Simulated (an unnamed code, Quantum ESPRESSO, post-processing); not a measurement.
# 3 layers of hexagonal BN between Cu(111) leads, 3.2 Å off each face: ballistic transmission, part 3 of 3

How well does the junction conduct in the ballistic limit? It is: 3 layers of hexagonal BN between Cu(111) leads, 3.2 Å off each face.

Quantum ESPRESSO 7.5; plane-wave DFT, LDA, GBRV ultrasoft pseudopotentials; cross-check by the unnamed code with PAW datasets.

So far. Step 2 (Self-consistent run): The run needed 65 iterations to bring the estimated error under 1e-07 Ry; the largest force on any atom, held or free, is 0.59 eV/Å. Step 3 (The open system): At no point does T exceed the number of channels.

### Step 4. Transmission with pwcond.x, with nz1 = 3

Level of this step: transmission by pwcond, lead and junction from one cell; plane-wave DFT, LDA, GBRV ultrasoft pseudopotentials (Quantum ESPRESSO).

A sensitivity test on the input.

cond.w.in

```
&inputcond
  outdir = './out'
  prefixt = 'scf'
  tran_file = 'cond.w.dat'
  bdl = 2.4494897430
  bds = 14.8720329072
  ikind = 1
  ewind = 4.0
  epsproj = 1e-05
  nz1 = 3
  energy0 = 0.4
  denergy = -0.4
/
10
  0.00000000 0.00000000 0.01562500
  0.00000000 0.12500000 0.09375000
  0.00000000 0.25000000 0.09375000
  0.00000000 0.37500000 0.09375000
  0.00000000 0.50000000 0.04687500
  0.12500000 0.25000000 0.09375000
  0.12500000 0.37500000 0.18750000
  0.12500000 0.50000000 0.18750000
  0.25000000 0.50000000 0.09375000
  0.25000000 0.62500000 0.09375000
3
```

The run is started by

```console
> OMP_NUM_THREADS=1 mpirun -n 4 pwcond.x -in cond.w.in > cond.w.out
```

Numbers of over 12 decimals in the logs are rounded to 6 here.

What it wrote:

```text
[banner, memory and clock lines left out]
Program PWCOND v.7.5 starts
[citation notice left out]

[...]
./out/scf.save/

     IMPORTANT: XC functional enforced from input :
     Exchange-correlation= PZ
                           (   1   1   0   0   0   0   0)
     Any further DFT definition will be discarded
     Please, verify this is what you really want

     Check: negative core charge=   -0.000001
     Reading collected, re-writing distributed wavefunctions

===== INPUT FILE containing all the regions =====

     GEOMETRY:

     lattice parameter (alat)  =       4.8639  a.u.
     the volume                =    1482.0291 (a.u.)^3
     the cross section         =      20.4881 (a.u.)^2
     l of the unit cell        =      14.8720 (alat)
     number of atoms/cell      =           19
     number of atomic types    =            3

     crystal axes: (cart. coord. in units of alat)
               a(1) = (  1.0000  0.0000  0.0000 )
               a(2) = (  0.5000  0.8660  0.0000 )
               a(3) = (  0.0000  0.0000 14.8720 )

   Cartesian axes

     site n.     atom                  positions (alat units)
          1        Cu     tau(  1)=(  0.0000  0.0000 14.8720  )
          2        Cu     tau(  2)=(  0.5000  0.2887  0.8165  )
          3        Cu     tau(  3)=(  1.0000  0.5774  1.6330  )
          4        Cu     tau(  4)=(  0.0000  0.0000  2.4495  )
          5        Cu     tau(  5)=(  0.5000  0.2887  3.2660  )
          6        Cu     tau(  6)=(  1.0000  0.5774  4.0825  )
          7        B      tau(  7)=(  1.0000  0.5774  5.3257  )
          8        N      tau(  8)=(  0.0000  0.0000  5.3257  )
          9        B      tau(  9)=(  0.0000  0.0000  6.6195  )
         10        N      tau( 10)=(  1.0000  0.5774  6.6195  )
         11        B      tau( 11)=(  1.0000  0.5774  7.9133  )
         12        N      tau( 12)=(  0.0000  0.0000  7.9133  )
         13        Cu     tau( 13)=(  1.0000  0.5774  9.1566  )
         14        Cu     tau( 14)=(  0.0000  0.0000  9.9731  )
         15        Cu     tau( 15)=(  0.5000  0.2887 10.7896  )
         16        Cu     tau( 16)=(  1.0000  0.5774 11.6060  )
         17        Cu     tau( 17)=(  0.0000  0.0000 12.4225  )
         18        Cu     tau( 18)=(  0.5000  0.2887 13.2390  )
         19        Cu     tau( 19)=(  1.0000  0.5774 14.0555  )

     nr1s                      =           20
     nr2s                      =           20
     nr3s                      =          300
     nr1sx                     =           20
     nr2sx                     =           20
     nr3sx                     =          300
     nr1                       =           24
     nr2                       =           24
     nr3                       =          360
     nr1x                      =           24
     nr2x                      =           24
     nr3x                      =          360

 _______________________________
  Radii of nonlocal spheres:

     type       ibeta     ang. mom.          radius (alat units)
       Cu         1         0                    0.3212
       Cu         2         0                    0.3212
       Cu         3         1                    0.3212
       Cu         4         1                    0.3212
       Cu         5         2                    0.3212
       Cu         6         2                    0.3212
       B          1         0                    0.2572
       B          2         0                    0.2572
       B          3         1                    0.2572
       B          4         1                    0.2572
       N          1         0                    0.2485
       N          2         0                    0.2485
       N          3         1                    0.2485
       N          4         1                    0.2485
----- General information -----

--- T calc. with identical leads (ikind=1) ---

     nrx                       =           20
     nry                       =           20
     nz1                       =            3

     energy0               =         4.0E-01
     denergy               =        -4.0E-01
     nenergy               =          3
     ecut2d                =         4.0E+01
     ewind                 =         4.0E+00
     epsproj               =         1.0E-05

     number of k_|| points=   10
                       cryst. coord.
        k(    1) = (   0.0000000   0.0000000), wk =   0.0156250
        k(    2) = (   0.0000000   0.1250000), wk =   0.0937500
[...]
k(   10) = (   0.2500000   0.6250000), wk =   0.0937500
----- Information about left/right lead -----

     nocros                   =           18
     noins                    =           36
     norb                     =           72
     norbf                    =          246
     nrz                      =           49

      iorb      type   ibeta   ang. mom.   m       position (alat)
        1        1       1        0        1   taunew(   1)=(  0.0000  0.0000  0.0000)
        2        1       2        0        1   taunew(   2)=(  0.0000  0.0000  0.0000)
[...]
72        1       6        2        5   taunew(  72)=(  0.0000  0.0000  2.4495)
    k slab    z(k)  z(k+1)     crossing(iorb=1,norb)
    1   0.0000 0.0500 0.0500   111111111111111111000000000000000000000000000000000000000000000000000000
    2   0.0500 0.1000 0.0500   111111111111111111000000000000000000000000000000000000000000000000000000
[...]
49   2.3995 2.4495 0.0500   000000000000000000000000000000000000000000000000000000111111111111111111
----- Information about scattering region -----

     noins                    =          210
     norb                     =          246
     norbf                    =          246
     nrz                      =          251

      iorb      type   ibeta   ang. mom.   m       position (alat)
        1        1       1        0        1   taunew(   1)=(  0.0000  0.0000 -0.0000)
        2        1       2        0        1   taunew(   2)=(  0.0000  0.0000 -0.0000)
[...]
246        1       6        2        5   taunew( 246)=(  0.0000  0.0000 12.4225)
 ngper, shell number =           61           9
 ngper, n2d =           61          55
---  E-Ef =    0.4000000  k =    0.0000000   0.0000000
---  ie =          1  ik =          1
 Nchannels of the left tip =            0
 Right moving states:
   k1(2pi/a)   k2(2pi/a)   E-Ef (eV)
 Left moving states:
   k1(2pi/a)   k2(2pi/a)   E-Ef (eV)

 to transmit
          E-Ef(ev), T =    0.4000000   0.0000000
---  E-Ef =    0.0000000  k =    0.0000000   0.0000000
---  ie =          2  ik =          1
 Nchannels of the left tip =            0
 Right moving states:
   k1(2pi/a)   k2(2pi/a)   E-Ef (eV)
 Left moving states:
   k1(2pi/a)   k2(2pi/a)   E-Ef (eV)

 to transmit
          E-Ef(ev), T =    0.0000000   0.0000000
---  E-Ef =   -0.4000000  k =    0.0000000   0.0000000
---  ie =          3  ik =          1
 Nchannels of the left tip =            0
 Right moving states:
   k1(2pi/a)   k2(2pi/a)   E-Ef (eV)
 Left moving states:
   k1(2pi/a)   k2(2pi/a)   E-Ef (eV)

 to transmit
          E-Ef(ev), T =   -0.4000000   0.0000000
 ngper, shell number =           61          34
 ngper, n2d =           61          60
[... further energies and points left out ...]
---  E-Ef =    0.4000000  k =    0.2500000   0.6250000
---  ie =          1  ik =         10
 Nchannels of the left tip =            0
 Right moving states:
   k1(2pi/a)   k2(2pi/a)   E-Ef (eV)
 Left moving states:
   k1(2pi/a)   k2(2pi/a)   E-Ef (eV)

 to transmit
          E-Ef(ev), T =    0.4000000   0.0000000
---  E-Ef =    0.0000000  k =    0.2500000   0.6250000
---  ie =          2  ik =         10
 Nchannels of the left tip =            0
 Right moving states:
   k1(2pi/a)   k2(2pi/a)   E-Ef (eV)
 Left moving states:
   k1(2pi/a)   k2(2pi/a)   E-Ef (eV)

 to transmit
          E-Ef(ev), T =    0.0000000   0.0000000
---  E-Ef =   -0.4000000  k =    0.2500000   0.6250000
---  ie =          3  ik =         10
 Nchannels of the left tip =            0
 Right moving states:
   k1(2pi/a)   k2(2pi/a)   E-Ef (eV)
 Left moving states:
   k1(2pi/a)   k2(2pi/a)   E-Ef (eV)

 to transmit
          E-Ef(ev), T =   -0.4000000   0.0000000
   T_tot     0.40000      0.27891E-03
   T_tot     0.00000      0.26850E-03
   T_tot    -0.40000      0.18440E-03

[...]
```

The changed values were drawn from a wide range, not chosen for quality; the comparison shows what they did here together.

Beside the run it was changed from:

```
                                  quantity  this run  unchanged run  difference
 transmission at the Fermi level, one spin   1.34e-4        1.33e-4      1.2e-6
lead channels at the Fermi level, one spin    0.8906         0.8906           0
```

Over all energies T moves by up to 1.8e-5, at 0.4 eV.

The physical values in this table move by up to 0.87 %.

### Step 5. Cross-check with the unnamed code

As a check, the same structure is run in the unnamed code.

Level of this step: plane-wave DFT, LDA, unnamed-code PAW (unnamed code).

input.yaml

```yaml
crystal:
  lattice:
    - [2.5738686835, 0.0, 0.0]
    - [1.2869343418, 2.2290356659, 0.0]
    - [0.0, 0.0, 38.2786597582]
  atoms:
    - { symbol: Cu, position: [0.0, 0.0, 0.0] }
    - { symbol: Cu, position: [0.333333333, 0.333333333, 0.0549014776] }
    - { symbol: Cu, position: [0.666666667, 0.666666667, 0.1098029551] }
    - { symbol: Cu, position: [0.0, 0.0, 0.1647044327] }
    - { symbol: Cu, position: [0.333333333, 0.333333333, 0.2196059103] }
    - { symbol: Cu, position: [0.666666667, 0.666666667, 0.2745073878] }
    - { symbol: B, position: [0.666666667, 0.666666667, 0.358104881] }
    - { symbol: "N", position: [0.0, 0.0, 0.358104881] }
    - { symbol: B, position: [0.0, 0.0, 0.4450985224] }
    - { symbol: "N", position: [0.666666667, 0.666666667, 0.4450985224] }
    - { symbol: B, position: [0.666666667, 0.666666667, 0.5320921638] }
    - { symbol: "N", position: [0.0, 0.0, 0.5320921638] }
    - { symbol: Cu, position: [0.666666667, 0.666666667, 0.6156896571] }
    - { symbol: Cu, position: [0.0, 0.0, 0.6705911346] }
    - { symbol: Cu, position: [0.333333333, 0.333333333, 0.7254926122] }
    - { symbol: Cu, position: [0.666666667, 0.666666667, 0.7803940897] }
    - { symbol: Cu, position: [0.0, 0.0, 0.8352955673] }
    - { symbol: Cu, position: [0.333333333, 0.333333333, 0.8901970449] }
    - { symbol: Cu, position: [0.666666667, 0.666666667, 0.9450985224] }
kpoints:
  mp_grid: { grid: [11, 11, 1] }
hamiltonian:
  xc: lda
scf:
  occupations: { method: fermi_dirac, width: 0.1 }
  convergence: { dr2_threshold: 1.0e-08 }
output:
  transmission: { leads: [[0, 3]], e_range: [-0.4, 0.4], de: 0.4, kmesh: [8, 8] }
  write_potential: true
  write_density: true
  volumetric_format: npy
```

The run is started by

```console
> dft run input.yaml --threads 4 --pin off --max-ram 8192MiB --backend cpu --events-out ev --progress --plain --runs-dir out
```

What it wrote:

```text
Engine: dft, aarch64-unknown-linux-gnu
Pseudopotentials: kind: paw
Pseudopotential: Cu, paw, valence charge 19, recommended cutoff 420 eV (normal), Cu.paw
Pseudopotential: B, paw, valence charge 3, recommended cutoff 420 eV (normal), B.paw
Pseudopotential: N, paw, valence charge 5, recommended cutoff 420 eV (normal), N.paw
Functional definition: SPW92
  exchange = slater_x
  correlation = pw_c
Crystal: 19 atoms, lattice volume = 219.614 Å³
Basis set: ecut = 420 eV, 4405 PW (Γ)
Bands: 163, of which v1, the nominal top of the filled ones, is band 136 counted from 1 (135 counted from 0)
Symmetry: 6 space group operations
Space group: P3m1 (ITA 156), of the structure as read, at distance tolerance 6.0e-5 Å
k-points: 16 of 121 (time reversal used)
Non-local potential: Cu, projectors of the file, l = 0: 3, l = 1: 2, l = 2: 3, l = 3: 1
Non-local potential: B, projectors of the file, l = 0: 2, l = 1: 2, l = 2: 1
Non-local potential: N, projectors of the file, l = 0: 2, l = 1: 2, l = 2: 1
PAW form: soft (Blöchl's): semilocal exchange-correlation on the pseudo side does not see the compensation charge
PAW frozen core: Cu, regenerated for the run's functional, and the local potential with it (the file was generated under x = pbe(κ = 0.804, μ = 0.219515), c = pbe(β = 0.066725))
PAW frozen core: B, regenerated for the run's functional, and the local potential with it (the file was generated under x = pbe(κ = 0.804, μ = 0.219515), c = pbe(β = 0.066725))
PAW frozen core: N, regenerated for the run's functional, and the local potential with it (the file was generated under x = pbe(κ = 0.804, μ = 0.219515), c = pbe(β = 0.066725))
PAW one-centre angular grid: Cu, 590 points (default); XC on 64 Gauss nodes
PAW one-centre angular grid: B, 110 points (default); XC on 64 Gauss nodes
PAW one-centre angular grid: N, 110 points (default); XC on 64 Gauss nodes
Initial density: superposition of atomic densities (neutral atoms: chi_scale 0, normalization atom), corrected by the library's trained network
Initial wavefunctions: pseudopotential atomic-orbital guess
Functional: x = slater, c = lda
SCF iter   1: F=—  HF=-86801.225190 eV  |F-HF|=—  |Δ(HF+E_count)|=         —  Δρ=2.06e-2  dr2=5.98e-1  ethr=1.77e-3  ⟨swp⟩=5.0  Hψ=8235  notcnv=0  defer=190
preconditioner: auto → LDOS  [metal: Δε(μ)=0.024 eV  Ē_g=9.806 eV  σ=0.100 eV  W_gap=0.06  n_scr=52 (ndim 8)  ℏωp=32.4 eV  f_vac=0.080  D(μ)=3.81/eV (n_scr^D=20)  β→1.0]
SCF iter   2: F=—  HF=-86802.304184 eV  |F-HF|=—  |Δ(HF+E_count)|=    1.08e0  Δρ=6.07e-2  dr2=4.39e0  ethr=2.21e-4  ⟨swp⟩=2.2  Hψ=5375  notcnv=0  defer=245  recentre
SCF iter   3: F=—  HF=-86801.110178 eV  |F-HF|=—  |Δ(HF+E_count)|=    1.19e0  Δρ=4.99e-3  dr2=2.91e-2  ethr=2.21e-4  ⟨swp⟩=2.2  Hψ=5088  notcnv=0  defer=245
SCF iter   4: F=—  HF=-86801.104102 eV  |F-HF|=—  |Δ(HF+E_count)|=   6.08e-3  Δρ=1.90e-3  dr2=5.80e-3  ethr=1.08e-5  ⟨swp⟩=2.0  Hψ=4112  notcnv=0  defer=242
SCF iter   5: F=—  HF=-86801.103199 eV  |F-HF|=—  |Δ(HF+E_count)|=   9.03e-4  Δρ=7.75e-4  dr2=1.16e-3  ethr=2.14e-6  ⟨swp⟩=2.0  Hψ=4355  notcnv=0  defer=242
SCF iter   6: F=—  HF=-86801.103084 eV  |F-HF|=—  |Δ(HF+E_count)|=   1.16e-4  Δρ=2.68e-4  dr2=1.89e-4  ethr=4.27e-7  ⟨swp⟩=2.0  Hψ=3004  notcnv=0  defer=242
SCF iter   7: F=—  HF=-86801.103026 eV  |F-HF|=—  |Δ(HF+E_count)|=   5.72e-5  Δρ=1.21e-4  dr2=3.69e-5  ethr=6.97e-8  ⟨swp⟩=2.1  Hψ=2868  notcnv=0  defer=242
SCF iter   8: F=—  HF=-86801.103042 eV  |F-HF|=—  |Δ(HF+E_count)|=   1.60e-5  Δρ=2.10e-5  dr2=1.87e-6  ethr=1.36e-8  ⟨swp⟩=2.1  Hψ=3193  notcnv=0  defer=242
SCF iter   9: F=—  HF=-86801.103107 eV  |F-HF|=—  |Δ(HF+E_count)|=   6.45e-5  Δρ=8.74e-6  dr2=2.81e-7  ethr=6.90e-10  ⟨swp⟩=2.1  Hψ=3580  notcnv=0  defer=242
SCF iter  10: F=—  HF=-86801.103107 eV  |F-HF|=—  |Δ(HF+E_count)|=   6.10e-9  Δρ=5.11e-6  dr2=4.28e-8  ethr=1.04e-10  ⟨swp⟩=2.1  Hψ=3489  notcnv=0  defer=242
SCF iter  11: F=-86801.103107 eV  HF=-86801.103107 eV  |F-HF|=2.49e-9  |Δ(HF+E_count)|=   4.22e-9  Δρ=1.57e-6  dr2=4.75e-9  ethr=3.69e-12  ⟨swp⟩=8.9  Hψ=9697  notcnv=0
SCF 1 converged in 11 iterations: F = -86801.103107 eV  dr2 = 4.75e-9
  greatest PAW one-centre occupation: 1.000 electrons in one spin orbital (limit 2), on the Cu atom at site 12 (counted from 0), in its partial waves of l = 0
transmission: 48 of 480 steps passed
transmission: 96 of 480 steps passed
[...]
transmission: 480 of 480 steps passed
SCF converged after 11 iterations
Free energy (F): -86801.103107 eV
Harris-Foulkes:  -86801.103107 eV  (|F-HF|=2.49e-9)
Internal energy: -86800.980383 eV  (E = F + TS)
E sigma→0 (E₀):  -86801.041745 eV
Entropy (-TS):   -0.122724 eV (-6.459 meV/atom)
Fermi energy:    12.818277 eV
--- Per-component energies (eV) ---
  E_band       = -5490.944517
  E_kinetic    = 4437.796965
  E_local      = -338716.653327  (includes V_loc(G=0)·N_el)
  E_nonlocal   = 5306.853045
  E_hartree    = 165637.103785
  E_xc         = -1423.417909
  E_vxc        = -1832.395174  (∫ρ·V_xc dr)
  E_paw        = -21292.520658  (= ΣΔE_a)
  E_vpaw       = -5960.768953  (= ΣTr[D̂ρ^β])
  E_aug_tail   = 0.002786  (compensation charges beyond the density's cutoff)
  E_ewald      = 99243.631713
  E_core_change = 6.223216  (= ΣΔE_core)
  E_smearing   = -0.122724  (= −TS)
  E_closure    = 0.000000  (closes the sum)
  Σ components = -86801.103107   (vs F -86801.103107, Δ=0.00e0)
--- Band table (eV; the first three rows and the last of 16) ---
  k-point 0: bands = [... 132 lower, 11.0480, 11.0480, 11.1219, 11.1219, 11.1780, 11.1780, 11.1842, 11.1842, ... 23 higher]
  k-point 1: bands = [... 132 lower, 10.9880, 11.0530, 11.1274, 11.1452, 11.1818, 11.1890, 11.3818, 11.7354, ... 23 higher]
  k-point 2: bands = [... 132 lower, 11.0625, 11.1390, 11.1911, 11.2016, 11.2962, 11.6197, 12.0494, 12.6107, ... 23 higher]
  k-point 15: bands = [... 132 lower, 15.1596, 15.2077, 15.2084, 15.2870, 15.3627, 15.4196, 15.5845, 15.8005, ... 23 higher]
--- Transmission ---
  basis      : 55 plane waves across, 48 finite elements along
  points     : 10, standing for a mesh of 8 x 8
  energies   : 3 from -0.400000 to 0.400000 eV about the Fermi level, 0.400000 eV apart; the leads are filled to 0.000000 eV, and channels, transmission and decay are at 0.000000 eV
  crystal 0  : Cu3, at the sites [0, 3], period 6.3047 Å, over 27.32 Å; its Hamiltonian steps by up to 14.6 meV
    offset         : up to 0.0000 Å between an atom of the period and one for which it stands
    channels       : 8.906250e-1 a spin
    conductance    : none, the energies end too early or step too widely for 300 K: set another output.transmission.e_range or a lower de, or, where they end at an eighth of basis.ecutwfc, a higher one
    slowest decay  : 0.1747 /Å at (0.0000, 0.0000)
  junction   : crystal 0 to crystal 0, -1.75 to 30.23 Å
    transmission   : 1.211556e-4 a spin
    conductance    : none, the energies end too early or step too widely for 300 K: set another output.transmission.e_range or a lower de, or, where they end at an eighth of basis.ecutwfc, a higher one
```

Elapsed: 25 s, on 4 threads; peak memory 1.2 GiB; 96 s of CPU time.

This step gave:

* free energy: -86801.1031 eV
* energy at zero smearing: -86801.0417 eV
* smearing term TS: 0.1227 eV
* Fermi energy: 12.82 eV
* symmetry operations: 6
* transmission at the Fermi level, one spin: 1.21e-4
* step of the lead's Hamiltonian over a period: 14.6 meV

Per spin; mean over the k mesh across the current. Transmission, zone mean against energy, zero at the Fermi level:

```
energy (eV)  transmission, zone mean
     -0.400                   8.7e-5
      0.000                   1.2e-4
      0.400                   1.3e-4
```

Per spin; mean over the k mesh across the current. Open channels, zone mean against energy, zero at the Fermi level:

```
energy (eV)  open channels, zone mean
     -0.400                     0.797
      0.000                     0.891
      0.400                     0.891
```

The unnamed code finds T = 1.2e-4 against pwcond's 1.3e-4.

### Step 6. All levels side by side

All levels:

```
                   step  T at the Fermi level (per spin)  conductance (G0)  r.m.s. T(E) from the first  CPU time of the step (s)  peak memory (GiB)
                unnamed                          1.21e-4                 -                           0                     96.04              1.186
                 pwcond                          1.33e-4           1.33e-4                     1.04e-5                         -                  -
pwcond, changed setting                          1.34e-4           1.34e-4                     8.61e-6                         -                  -
```

Per spin; mean over the k mesh across the current. Table of transmission, zone mean by energy, zero at the Fermi level:

```
energy (eV)  unnamed  pwcond  pwcond, changed setting
     -0.400  8.7e-5  9.1e-5                   9.2e-5
      0.000  1.2e-4  1.3e-4                   1.3e-4
      0.400  1.3e-4  1.2e-4                   1.4e-4
```

### Step 7. By hand

The Landauer sum over the mesh, Σ w T = 0.0938 × 0.00104 + 0.0938 × 0.000192 + 0.0938 × 0.000115 + … = 1.33e-4.

G = 0.000133 × 77.48 µS = 0.0103 µS a cell. Times the area of 5.737 Å², the resistance-area product is A/G = 5564 fΩ m², the leads' contact resistance included.

Free electrons at 1 an atom (3 atoms in 36.2 Å³) have k_F = 1.349 1/Å and offer A k_F²/4π = 0.83 channels per spin; the lead has 0.89 on this mesh.

### Step 8. Outcome

| Item | Value |
| --- | --- |
| conductance from T at the Fermi level, a cell (G₀ = 2e²/h) | 1.3e-4 G₀ |
| conductance per area | 0.180 S/μm² |
| lead channels per spin | 0.89 |
| the same conductance by the unnamed code | 1.2e-4 G₀ |

What this shows: The junction conducts 1.3e-4 G₀ a cell at the Fermi level (LDA, GBRV ultrasoft). At the Fermi level the junction passes 0.015 % of what the leads offer, the tunnelling regime. At the Fermi level pwcond and the unnamed code differ by 9.9 %. Points with over 2.5 times the mean carry 73 % of T, so the mean leans on few points, and the mesh was not tested. Over -0.4 to 0.4 eV, T lies between 9.1e-5 and 1.3e-4 per spin. The geometry is as built, not relaxed, and the leads are short. A semilocal barrier gap is too small, so real barriers mostly pass less.

[Logs are printed without paths, hosts, clocks, repeated set-up lines and the standing remarks that a program may print on its own settings, such as how far it seeks lower states.]

[Hosts, paths, dates, database ids (printed as entryN), source tags and the programs' standing remarks are cut or masked in the printed files.]

[Maps of the electrostatic potential energy from the unnamed code leave out the sawtooth potential of an applied field or a dipole correction, so their vacuum need not be flat; planar profiles and work functions include it.]
